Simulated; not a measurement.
# Ti2C(OH)2 MXene monolayer in a perpendicular field

Aim: how the Ti2C(OH)2 MXene monolayer screens a field along its normal, and what the field does to its bands. A positive field points along +c.

Calculated with an electronic-structure code; plane-wave DFT, PBE-D3(BJ), built-in PAW (set soft_1); PAW set soft_1, in the first sound run; inputs show where later runs differ.

### 1. The structure

The cell holds 7 atoms: 2 H, 2 O, 2 Ti and 1 C. Cell: a = 3.100 Å, b = 3.100 Å, c = 44.203 Å, α = 90.0°, β = 90.0°, γ = 120.0°. Vacuum lies along c.

### 2. Relaxation

The starting cell is a guess, so the in-plane lattice and the atoms are relaxed first, with the slab cut off from its images along the normal.

input.yaml

```yaml
crystal:
  lattice:
    - [3.10024, 0.0, 0.0]
    - [-1.55012, 2.6848865978, 0.0]
    - [0.0, 0.0, 44.2030602264]
  atoms:
    - { symbol: H, position: [0.3333333333, 0.6666666667, 0.4253099198] }
    - { symbol: O, position: [0.3333333333, 0.6666666667, 0.4474803306] }
    - { symbol: Ti, position: [0.6666666667, 0.3333333333, 0.4723260765] }
    - { symbol: C, position: [0.0, 0.0, 0.5] }
    - { symbol: Ti, position: [0.3333333333, 0.6666666667, 0.5276739235] }
    - { symbol: O, position: [0.6666666667, 0.3333333333, 0.5525196694] }
    - { symbol: H, position: [0.6666666667, 0.3333333333, 0.5746900802] }
  periodic: [true, true, false]
kpoints:
  mp_grid: { grid: [12, 12, 1] }
hamiltonian:
  xc: pbe
  dispersion: d3bj
  pseudopotentials: { kind: paw, paw: { folder: soft_1 } }
scf:
  occupations: { method: fermi_dirac, width: 0.05 }
  convergence: { dr2_threshold: 1.0e-09 }
relax:
  f_tol: 0.004
  max_steps: 90
  cell: {}
output:
  write_potential: true
  write_density: true
  volumetric_format: npy
```

Run with:

```bash
> dft run input.yaml --threads 4 --pin off --max-ram 6144MiB --backend cpu --events-out ev --progress --plain --runs-dir out
```

Numbers of over 12 decimals in the logs are rounded to 6 here.

Log:

```text
Warning: relax.cell: scf.convergence.dr2_threshold = 1e-9 eV is looser than the 2.53934526032e-10 eV advised for a relaxation that steers and ends on the stress (1e-10 eV for each atom of the cell: 7, times the square of relax.cell.stress_2d_tol = 0.05 N/m over 16.6 Å (the atoms' height at the walk's start and 5 Å past either face), 3.011e-2 GPa, over a crystal's default 0.05). What an SCF threshold leaves in a stress goes as its square root, and in the free energy as the threshold itself, and one threshold admits the most on a small cell: [figures from the program's tests cut] Set scf.convergence.dr2_threshold to 2.53934526032e-10 eV or tighter. [rest of the remark cut]
Engine: dft, aarch64-unknown-linux-gnu
Pseudopotentials: kind: paw
Pseudopotential: H, paw, valence charge 1, recommended cutoff 420 eV (normal), soft_1/H.paw
Pseudopotential: O, paw, valence charge 6, recommended cutoff 420 eV (normal), soft_1/O.paw
Pseudopotential: Ti, paw, valence charge 12, recommended cutoff 420 eV (normal), soft_1/Ti.paw
Pseudopotential: C, paw, valence charge 4, recommended cutoff 420 eV (normal), soft_1/C.paw
Functional definition: PBE
  parameter kappa = 0.804
  parameter beta = 0.066725
  exchange = pbe_x(kappa = kappa, mu = beta*pi^2/3)
  correlation = pbe_c(beta = beta)
Crystal: 7 atoms, lattice volume = 367.937 Å³
Basis set: ecut = 420 eV, 7143 PW (Γ), exchange–correlation on 48×48×600 points (8 copies of the dense FFT grid, shifted against one another)
Bands: 28, of which v1, the nominal top of the filled ones, is band 21 counted from 1 (20 counted from 0)
Symmetry: 12 space group operations
Space group: P-3m1 (ITA 164), of the structure as read, at distance tolerance 7.2e-5 Å
k-points: 19 of 144
Non-local potential: H, projectors of the file, l = 0: 2, l = 1: 1
Non-local potential: O, projectors of the file, l = 0: 2, l = 1: 2, l = 2: 1
Non-local potential: Ti, projectors of the file, l = 0: 3, l = 1: 2, l = 2: 3, l = 3: 1
Non-local potential: C, projectors of the file, l = 0: 2, l = 1: 2, l = 2: 1
PAW form: soft (Blöchl's): semilocal exchange-correlation on the pseudo side does not see the compensation charge
PAW one-centre angular grid: H, 110 points (default); XC on 64 Gauss nodes
PAW one-centre angular grid: O, 110 points (default); XC on 64 Gauss nodes
PAW one-centre angular grid: Ti, 590 points (default); XC on 64 Gauss nodes
PAW one-centre angular grid: C, 110 points (default); XC on 64 Gauss nodes
Initial density: superposition of atomic densities (neutral atoms: chi_scale 0, normalization atom)
Initial wavefunctions: pseudopotential atomic-orbital guess
Functional: x = pbe(κ = 0.804, μ = 0.219515), c = pbe(β = 0.066725)
SCF iter   1: F=—  HF=-6430.971691 eV  |F-HF|=—  |Δ(HF+E_count)|=         —  Δρ=7.37e-2  dr2=3.37e1  ethr=3.10e-3  ⟨swp⟩=12.1  Hψ=3804  notcnv=0
preconditioner: auto → LDOS  [metal: Δε(μ)=0.079 eV  Ē_g=9.634 eV  σ=0.050 eV  W_gap=0.34  n_scr=26 (ndim 8)  ℏωp=9.1 eV  f_vac=0.789  D(μ)=2.12/eV (n_scr^D=14)  β→1.0]
SCF iter   2: F=—  HF=-6458.179057 eV  |F-HF|=—  |Δ(HF+E_count)|=    2.72e1  Δρ=1.36e-1  dr2=3.68e3  ethr=3.10e-3  ⟨swp⟩=21.1  Hψ=7523  notcnv=0  defer=24  recentre
SCF iter   3: F=—  HF=-6426.645641 eV  |F-HF|=—  |Δ(HF+E_count)|=    3.15e1  Δρ=4.33e-2  dr2=1.54e1  ethr=3.10e-3  ⟨swp⟩=13.6  Hψ=4787  notcnv=0  defer=15
SCF iter   4: F=—  HF=-6423.930782 eV  |F-HF|=—  |Δ(HF+E_count)|=    2.71e0  Δρ=1.26e-2  dr2=3.81e0  ethr=3.10e-3  ⟨swp⟩=7.4  Hψ=1927  notcnv=0  defer=19
SCF iter   5: F=—  HF=-6424.180681 eV  |F-HF|=—  |Δ(HF+E_count)|=   2.50e-1  Δρ=5.19e-3  dr2=2.46e0  ethr=3.10e-3  ⟨swp⟩=6.8  Hψ=1495  notcnv=0  defer=33
SCF iter   6: F=—  HF=-6424.011126 eV  |F-HF|=—  |Δ(HF+E_count)|=   1.70e-1  Δρ=2.74e-3  dr2=2.10e0  ethr=3.10e-3  ⟨swp⟩=3.1  Hψ=734  notcnv=0  defer=28
SCF iter   7: F=—  HF=-6423.767692 eV  |F-HF|=—  |Δ(HF+E_count)|=   2.43e-1  Δρ=2.20e-3  dr2=1.71e0  ethr=3.10e-3  ⟨swp⟩=3.6  Hψ=856  notcnv=0  defer=29
SCF iter   8: F=—  HF=-6423.369435 eV  |F-HF|=—  |Δ(HF+E_count)|=   3.98e-1  Δρ=1.79e-3  dr2=1.22e0  ethr=3.10e-3  ⟨swp⟩=3.5  Hψ=699  notcnv=0  defer=23
SCF iter   9: F=—  HF=-6423.235010 eV  |F-HF|=—  |Δ(HF+E_count)|=   1.34e-1  Δρ=1.42e-3  dr2=9.79e-1  ethr=2.90e-3  ⟨swp⟩=3.0  Hψ=672  notcnv=0  defer=14
SCF iter  10: F=—  HF=-6423.095582 eV  |F-HF|=—  |Δ(HF+E_count)|=   1.39e-1  Δρ=1.59e-3  dr2=6.08e-1  ethr=2.33e-3  ⟨swp⟩=3.9  Hψ=764  notcnv=0  defer=19
SCF iter  11: F=—  HF=-6422.790585 eV  |F-HF|=—  |Δ(HF+E_count)|=   3.05e-1  Δρ=3.37e-3  dr2=5.18e-1  ethr=1.45e-3  ⟨swp⟩=4.5  Hψ=920  notcnv=0  defer=20
SCF iter  12: F=—  HF=-6422.855195 eV  |F-HF|=—  |Δ(HF+E_count)|=   6.46e-2  Δρ=5.86e-3  dr2=1.34e0  ethr=1.23e-3  ⟨swp⟩=7.2  Hψ=1292  notcnv=0  defer=13  recentre
SCF iter  13: F=—  HF=-6422.641415 eV  |F-HF|=—  |Δ(HF+E_count)|=   2.14e-1  Δρ=1.95e-3  dr2=1.84e-1  ethr=1.23e-3  ⟨swp⟩=5.9  Hψ=1296  notcnv=0  defer=29
SCF iter  14: F=—  HF=-6422.609926 eV  |F-HF|=—  |Δ(HF+E_count)|=   3.15e-2  Δρ=4.42e-4  dr2=2.77e-3  ethr=4.39e-4  ⟨swp⟩=3.9  Hψ=822  notcnv=0  defer=15
SCF iter  15: F=—  HF=-6422.611802 eV  |F-HF|=—  |Δ(HF+E_count)|=   1.88e-3  Δρ=4.11e-4  dr2=2.18e-3  ethr=6.60e-6  ⟨swp⟩=4.1  Hψ=1125  notcnv=0  defer=12
SCF iter  16: F=—  HF=-6422.611859 eV  |F-HF|=—  |Δ(HF+E_count)|=   5.72e-5  Δρ=2.77e-4  dr2=3.97e-3  ethr=5.19e-6  ⟨swp⟩=2.0  Hψ=620  notcnv=0  defer=11
SCF iter  17: F=—  HF=-6422.611669 eV  |F-HF|=—  |Δ(HF+E_count)|=   1.90e-4  Δρ=1.01e-4  dr2=3.88e-5  ethr=5.19e-6  ⟨swp⟩=1.7  Hψ=560  notcnv=0  defer=11
SCF iter  18: F=—  HF=-6422.611662 eV  |F-HF|=—  |Δ(HF+E_count)|=   7.24e-6  Δρ=1.79e-4  dr2=1.04e-3  ethr=9.25e-8  ⟨swp⟩=3.8  Hψ=1186  notcnv=0  defer=11
SCF iter  19: F=—  HF=-6422.611605 eV  |F-HF|=—  |Δ(HF+E_count)|=   5.71e-5  Δρ=4.24e-5  dr2=8.88e-5  ethr=9.25e-8  ⟨swp⟩=3.4  Hψ=915  notcnv=0  defer=11
SCF iter  20: F=—  HF=-6422.611603 eV  |F-HF|=—  |Δ(HF+E_count)|=   1.36e-6  Δρ=1.03e-5  dr2=2.05e-6  ethr=9.25e-8  ⟨swp⟩=1.6  Hψ=577  notcnv=0  defer=11
SCF iter  21: F=—  HF=-6422.611577 eV  |F-HF|=—  |Δ(HF+E_count)|=   2.64e-5  Δρ=1.28e-6  dr2=1.43e-8  ethr=4.89e-9  ⟨swp⟩=2.9  Hψ=802  notcnv=0  defer=11
SCF iter  22: F=—  HF=-6422.611577 eV  |F-HF|=—  |Δ(HF+E_count)|=   2.44e-8  Δρ=7.05e-7  dr2=5.71e-9  ethr=3.40e-11  ⟨swp⟩=3.9  Hψ=1218  notcnv=0  defer=11
SCF iter  23: F=-6422.611577 eV  HF=-6422.611577 eV  |F-HF|=2.09e-10  |Δ(HF+E_count)|=   2.28e-9  Δρ=2.58e-7  dr2=2.07e-10  ethr=2.38e-12  ⟨swp⟩=10.6  Hψ=4087  notcnv=0
SCF 1 converged in 23 iterations: F = -6422.611577 eV  dr2 = 2.07e-10
[...]
relax step   3: F+E_penalty+E_count = -6423.07187799 eV  Δ(F+E_penalty+E_count) = -1.062e-2 eV  max|allowed force component| = 1.256e-1 eV/Å  Δτ_max = 0.0516 Å  P = +0.362 N/m  Ω = 351.624 Å³  energy of the carried Pulay correction = +7.776e-3 eV  fix = [c, alpha, beta]  reactions: c +0.000 N/m  (11 SCF iters, accepted)
[...]
relax step   4: F+E_penalty+E_count = -6423.07385940 eV  Δ(F+E_penalty+E_count) = -1.981e-3 eV  max|allowed force component| = 3.132e-2 eV/Å  Δτ_max = 0.0185 Å  P = +0.163 N/m  Ω = 353.336 Å³  energy of the carried Pulay correction = +6.944e-3 eV  fix = [c, alpha, beta]  reactions: c +0.000 N/m  (10 SCF iters, accepted)
[...]
relax step   5: F+E_penalty+E_count = -6423.07375916 eV  Δ(F+E_penalty+E_count) = +1.002e-4 eV  max|allowed force component| = 5.794e-3 eV/Å  Δτ_max = 0.0010 Å  P = +0.046 N/m  Ω = 353.674 Å³  energy of the carried Pulay correction = +6.780e-3 eV  fix = [c, alpha, beta]  reactions: c +0.000 N/m  (7 SCF iters, accepted)
[...]
relax step   6: F+E_penalty+E_count = -6423.07372248 eV  Δ(F+E_penalty+E_count) = +3.668e-5 eV  max|allowed force component| = 2.056e-3 eV/Å  Δτ_max = 0.0002 Å  P = +0.008 N/m  Ω = 353.761 Å³  energy of the carried Pulay correction = +6.737e-3 eV  fix = [c, alpha, beta]  reactions: c +0.000 N/m  (7 SCF iters, accepted)
[...]
relax step   7: F+E_penalty+E_count = -6423.06806817 eV  Δ(F+E_penalty+E_count) = +5.654e-3 eV  max|allowed force component| = 9.344e-4 eV/Å  Δτ_max = 0.0000 Å  P = -0.108 N/m  Ω = 353.761 Å³  fix = [c, alpha, beta]  reactions: c -0.000 N/m  stress off target by 1.08e-1 N/m on what of the cell is left free  SCF on the basis re-selected at this cell (its energy is not comparable with the rows above)  (6 SCF iters)
[...]
relax step   8: F+E_penalty+E_count = -6423.06823944 eV  Δ(F+E_penalty+E_count) = -1.713e-4 eV  max|allowed force component| = 4.832e-4 eV/Å  Δτ_max = 0.0008 Å  P = -0.006 N/m  Ω = 353.463 Å³  energy of the carried Pulay correction = +1.467e-4 eV  fix = [c, alpha, beta]  reactions: c -0.000 N/m  (6 SCF iters, accepted)
iter 1 solved again at ethr=4.02e-7 eV; its pass at ethr=3.10e-3 eV (dr2=1.69e-4 eV) is discarded
SCF iter   1: F=—  HF=-6423.068102 eV  |F-HF|=—  |Δ(HF+E_count)|=         —  Δρ=2.66e-6  dr2=8.65e-8  ethr=4.02e-7  ⟨swp⟩=5.4  Hψ=5163  notcnv=0
eigensolver tolerance schedule: the retry pair's looser diagonalisation over-reported the residual by 1950.29 of it (diagonalisation noise at 0.34 of the residual, at the tolerance the schedule requests for it); recorded, not acted on — ethr = c·dr2/N_el stays at c = 1.0e-1
preconditioner: auto → LDOS  [metal: Δε(μ)=0.048 eV  Ē_g=10.156 eV  σ=0.050 eV  W_gap=0.23  n_scr=26 (ndim 8)  ℏωp=10.1 eV  f_vac=0.799  D(μ)=2.07/eV (n_scr^D=14)  β→1.0]
SCF iter   2: F=—  HF=-6423.068141 eV  |F-HF|=—  |Δ(HF+E_count)|=   3.87e-5  Δρ=3.43e-6  dr2=1.08e-7  ethr=2.06e-10  ⟨swp⟩=4.5  Hψ=1573  notcnv=0
SCF iter   3: F=—  HF=-6423.068141 eV  |F-HF|=—  |Δ(HF+E_count)|=   7.58e-9  Δρ=1.01e-6  dr2=2.62e-8  ethr=2.06e-10  ⟨swp⟩=1.9  Hψ=710  notcnv=0
SCF iter   4: F=—  HF=-6423.068141 eV  |F-HF|=—  |Δ(HF+E_count)|=  3.42e-10  Δρ=9.20e-7  dr2=1.22e-8  ethr=6.24e-11  ⟨swp⟩=1.5  Hψ=583  notcnv=0
SCF iter   5: F=—  HF=-6423.068141 eV  |F-HF|=—  |Δ(HF+E_count)|=  7.19e-10  Δρ=3.83e-7  dr2=2.20e-9  ethr=2.89e-11  ⟨swp⟩=1.8  Hψ=615  notcnv=0
SCF iter   6: F=-6423.068141 eV  HF=-6423.068141 eV  |F-HF|=4.46e-11  |Δ(HF+E_count)|=  9.46e-11  Δρ=6.37e-8  dr2=1.57e-10  ethr=2.38e-12  ⟨swp⟩=14.3  Hψ=3822  notcnv=0
SCF 9 converged in 6 iterations: F = -6423.068141 eV  dr2 = 1.57e-10
relax step   9: F+E_penalty+E_count = -6423.06814121 eV  Δ(F+E_penalty+E_count) = +9.823e-5 eV  max|allowed force component| = 4.702e-4 eV/Å  Δτ_max = 0.0000 Å  P = -0.008 N/m  Ω = 353.463 Å³  fix = [c, alpha, beta]  reactions: c -0.000 N/m  stress off target by 7.73e-3 N/m on what of the cell is left free  SCF on the basis re-selected at this cell (its energy is not comparable with the rows above)  (6 SCF iters)
basis re-selected at this cell: Δ(F+E_penalty+E_count) = +9.823e-5 eV, ΔP = -0.002 N/m vs the last step (what re-selecting the basis moved, of the pressure what is left beyond the Pulay correction that the steps carried, after the strain that the cell walked since its last selection, with what the two solves' SCF thresholds leave and, on support functions, any second-order correction that the steps lacked; it is no m [...]
WARN: The output density's exchange-correlation potential varies sharply where the density is thin. Do not read a vacuum level from v_tot or v_xc, or from such a field of the output density. On a cell that repeats whose density bears no net charge and no dipole along the vacuum's axis use v_es (v_loc + v_h of the components); under efield.dipole_correction with no amplitude use v_es + v_field, which holds any externa [...]
SCF converged after 6 iterations
Free energy (F): -6423.068141 eV
Harris-Foulkes:  -6423.068141 eV  (|F-HF|=4.46e-11)
Internal energy: -6423.050186 eV  (E = F + TS)
E sigma→0 (E₀):  -6423.059164 eV
Entropy (-TS):   -0.017955 eV (-2.565 meV/atom)
Fermi energy:    -1.991879 eV
--- Per-component energies (eV) ---
  E_band       = -935.921487
  E_kinetic    = 1016.050569
  E_local      = -182378.434119  (includes V_loc(G=0)·N_el)
  E_nonlocal   = 250.293901
  E_hartree    = 90587.700952
  E_xc         = -442.328778
  E_vxc        = -557.367664  (∫ρ·V_xc dr)
  E_paw        = -2510.392457  (= ΣΔE_a)
  E_vpaw       = -441.870630  (= ΣTr[D̂ρ^β])
  E_aug_tail   = -0.000637  (compensation charges beyond the density's cutoff)
  E_ewald      = 87055.386885
  E_disp       = -1.326502  (pairwise vdW)
  E_smearing   = -0.017955  (= −TS)
  E_closure    = -0.000000  (closes the sum)
  Σ components = -6423.068141   (vs F -6423.068141, Δ=0.00e0)
--- Forces (eV/Å), atoms counted from 1 ---
  atom   1  H      0.00000000     0.00000000     0.00011662
  atom   2  O      0.00000000     0.00000000    -0.00046808
  atom   3  Ti     0.00000000    -0.00000000     0.00047023
  atom   4  C     -0.00000000     0.00000000     0.00000000
  atom   5  Ti     0.00000000     0.00000000    -0.00047023
  atom   6  O      0.00000000    -0.00000000     0.00046808
  atom   7  H      0.00000000    -0.00000000    -0.00011662
  max |Σ_I F_I| component: 3.82e-17 eV/Å
--- 2D stress c σ (N/m, compression-positive) ---
       -0.007728       0.000000      -0.000000
        0.000000      -0.007728      -0.000000
       -0.000000      -0.000000      -0.000000
  P = ½ c Tr σ = -0.0077 N/m
--- Band table (eV; the first three rows and the last of 19) ---
  k-point 0: bands = [... 17 lower, -6.2951, -4.2387, -4.2387, -2.2977, -2.0058, -1.9580, -1.9580, -1.8184, ... 3 higher]
  k-point 1: bands = [... 17 lower, -6.1124, -4.5987, -4.3441, -2.2277, -2.0777, -1.9151, -1.8149, -1.6193, ... 3 higher]
  k-point 2: bands = [... 17 lower, -5.8780, -5.3339, -4.5517, -2.5526, -1.8509, -1.6528, -1.4648, -1.1614, ... 3 higher]
  k-point 18: bands = [... 17 lower, -6.3579, -6.3579, -5.4122, -1.3025, -0.9721, -0.9721, -0.0474, -0.0474, ... 3 higher]
  the weakly bound empty levels are not read free of the cell's end (no_gap_told)
--- Relaxed structure (7 steps of the walk, 7 accepted, 2 SCFs on fresh bases) ---
  F+E_penalty+E_count = -6423.06814121 eV   max|allowed force component| = 4.702e-4 eV/Å   (the final SCF, on the basis selected at the relaxed cell)
  cell:  # Å, volume = 353.4627 Å³
    - [3.038647, 0, 0]
    - [-1.519324, 2.631546, 0]
    - [0, 0, 44.2030602264]
  atoms:
    - { symbol: H, position: [0.333333, 0.666667, 0.423285] }
    - { symbol: O, position: [0.333333, 0.666667, 0.445284] }
    - { symbol: Ti, position: [0.666667, 0.333333, 0.473954] }
    - { symbol: C, position: [0, 0, 0.500000] }
    - { symbol: Ti, position: [0.333333, 0.666667, 0.526046] }
    - { symbol: O, position: [0.666667, 0.333333, 0.554716] }
    - { symbol: H, position: [0.666667, 0.333333, 0.576715] }
```

Elapsed: 39 s, on 4 threads of Arm Neoverse V1, shared host; peak memory 0.79 GiB; 2.5 min of CPU time.

The steps of the relaxation:

| step | energy less that of the first step (eV) | largest force component (eV/Å) | volume (Å³) |
| --- | --- | --- | --- |
| 1 | 0.0000 | 3.2501 | 367.94 |
| 2 | -0.4497 | 0.5976 | 355.27 |
| 3 | -0.4603 | 0.1256 | 351.62 |
| 4 | -0.4623 | 0.0313 | 353.34 |
| 5 | -0.4622 | 0.0058 | 353.67 |
| 6 | -0.4621 | 0.0021 | 353.76 |
| 7* | -0.4565 | 0.0009 | 353.76 |
| 8 | -0.4567 | 0.0005 | 353.46 |
| 9* | -0.4566 | 0.0005 | 353.46 |

Relaxation steps marked * repeat the geometry before them on a plane-wave basis chosen anew for their cell, so energy and pressure can jump there.

Forces are held to the 12 operations that the run works with; a distortion that breaks them can't arise in this run.

| cell as run | before | after | change |
| --- | --- | --- | --- |
| a (Å) | 3.100 | 3.039 | -2.0 % |
| b (Å) | 3.100 | 3.039 | -2.0 % |

The atoms that moved most (Å, along periodic axes as changes of fractional coordinates times the final cell, across vacuum about the mean position):

| atom | dx | dy | dz | length |
| --- | --- | --- | --- | --- |
| O2 | 0.000 | 0.000 | -0.097 | 0.097 |
| O6 | 0.000 | 0.000 | 0.097 | 0.097 |
| H1 | 0.000 | 0.000 | -0.090 | 0.090 |
| H7 | 0.000 | 0.000 | 0.090 | 0.090 |
| Ti3 | 0.000 | 0.000 | 0.072 | 0.072 |
| Ti5 | 0.000 | 0.000 | -0.072 | 0.072 |

Numbers from this step:

| Property | Result |
| --- | --- |
| energy at zero smearing | -6423.0592 eV |

The lattice constant a goes from 3.100 to 3.039 Å.

(Continued in part 2 of 5.)

[Logs are printed without paths, hosts, clocks, repeated set-up lines and the standing remarks that a program may print on its own settings, such as how far it seeks lower states.]

[Hosts, paths, dates, database ids (printed as entryN), source tags and the programs' standing remarks are cut or masked in the printed files.]

[Maps of the electrostatic potential energy from the program leave out the sawtooth potential of an applied field or a dipole correction, so their vacuum need not be flat; planar profiles and work functions include it.]
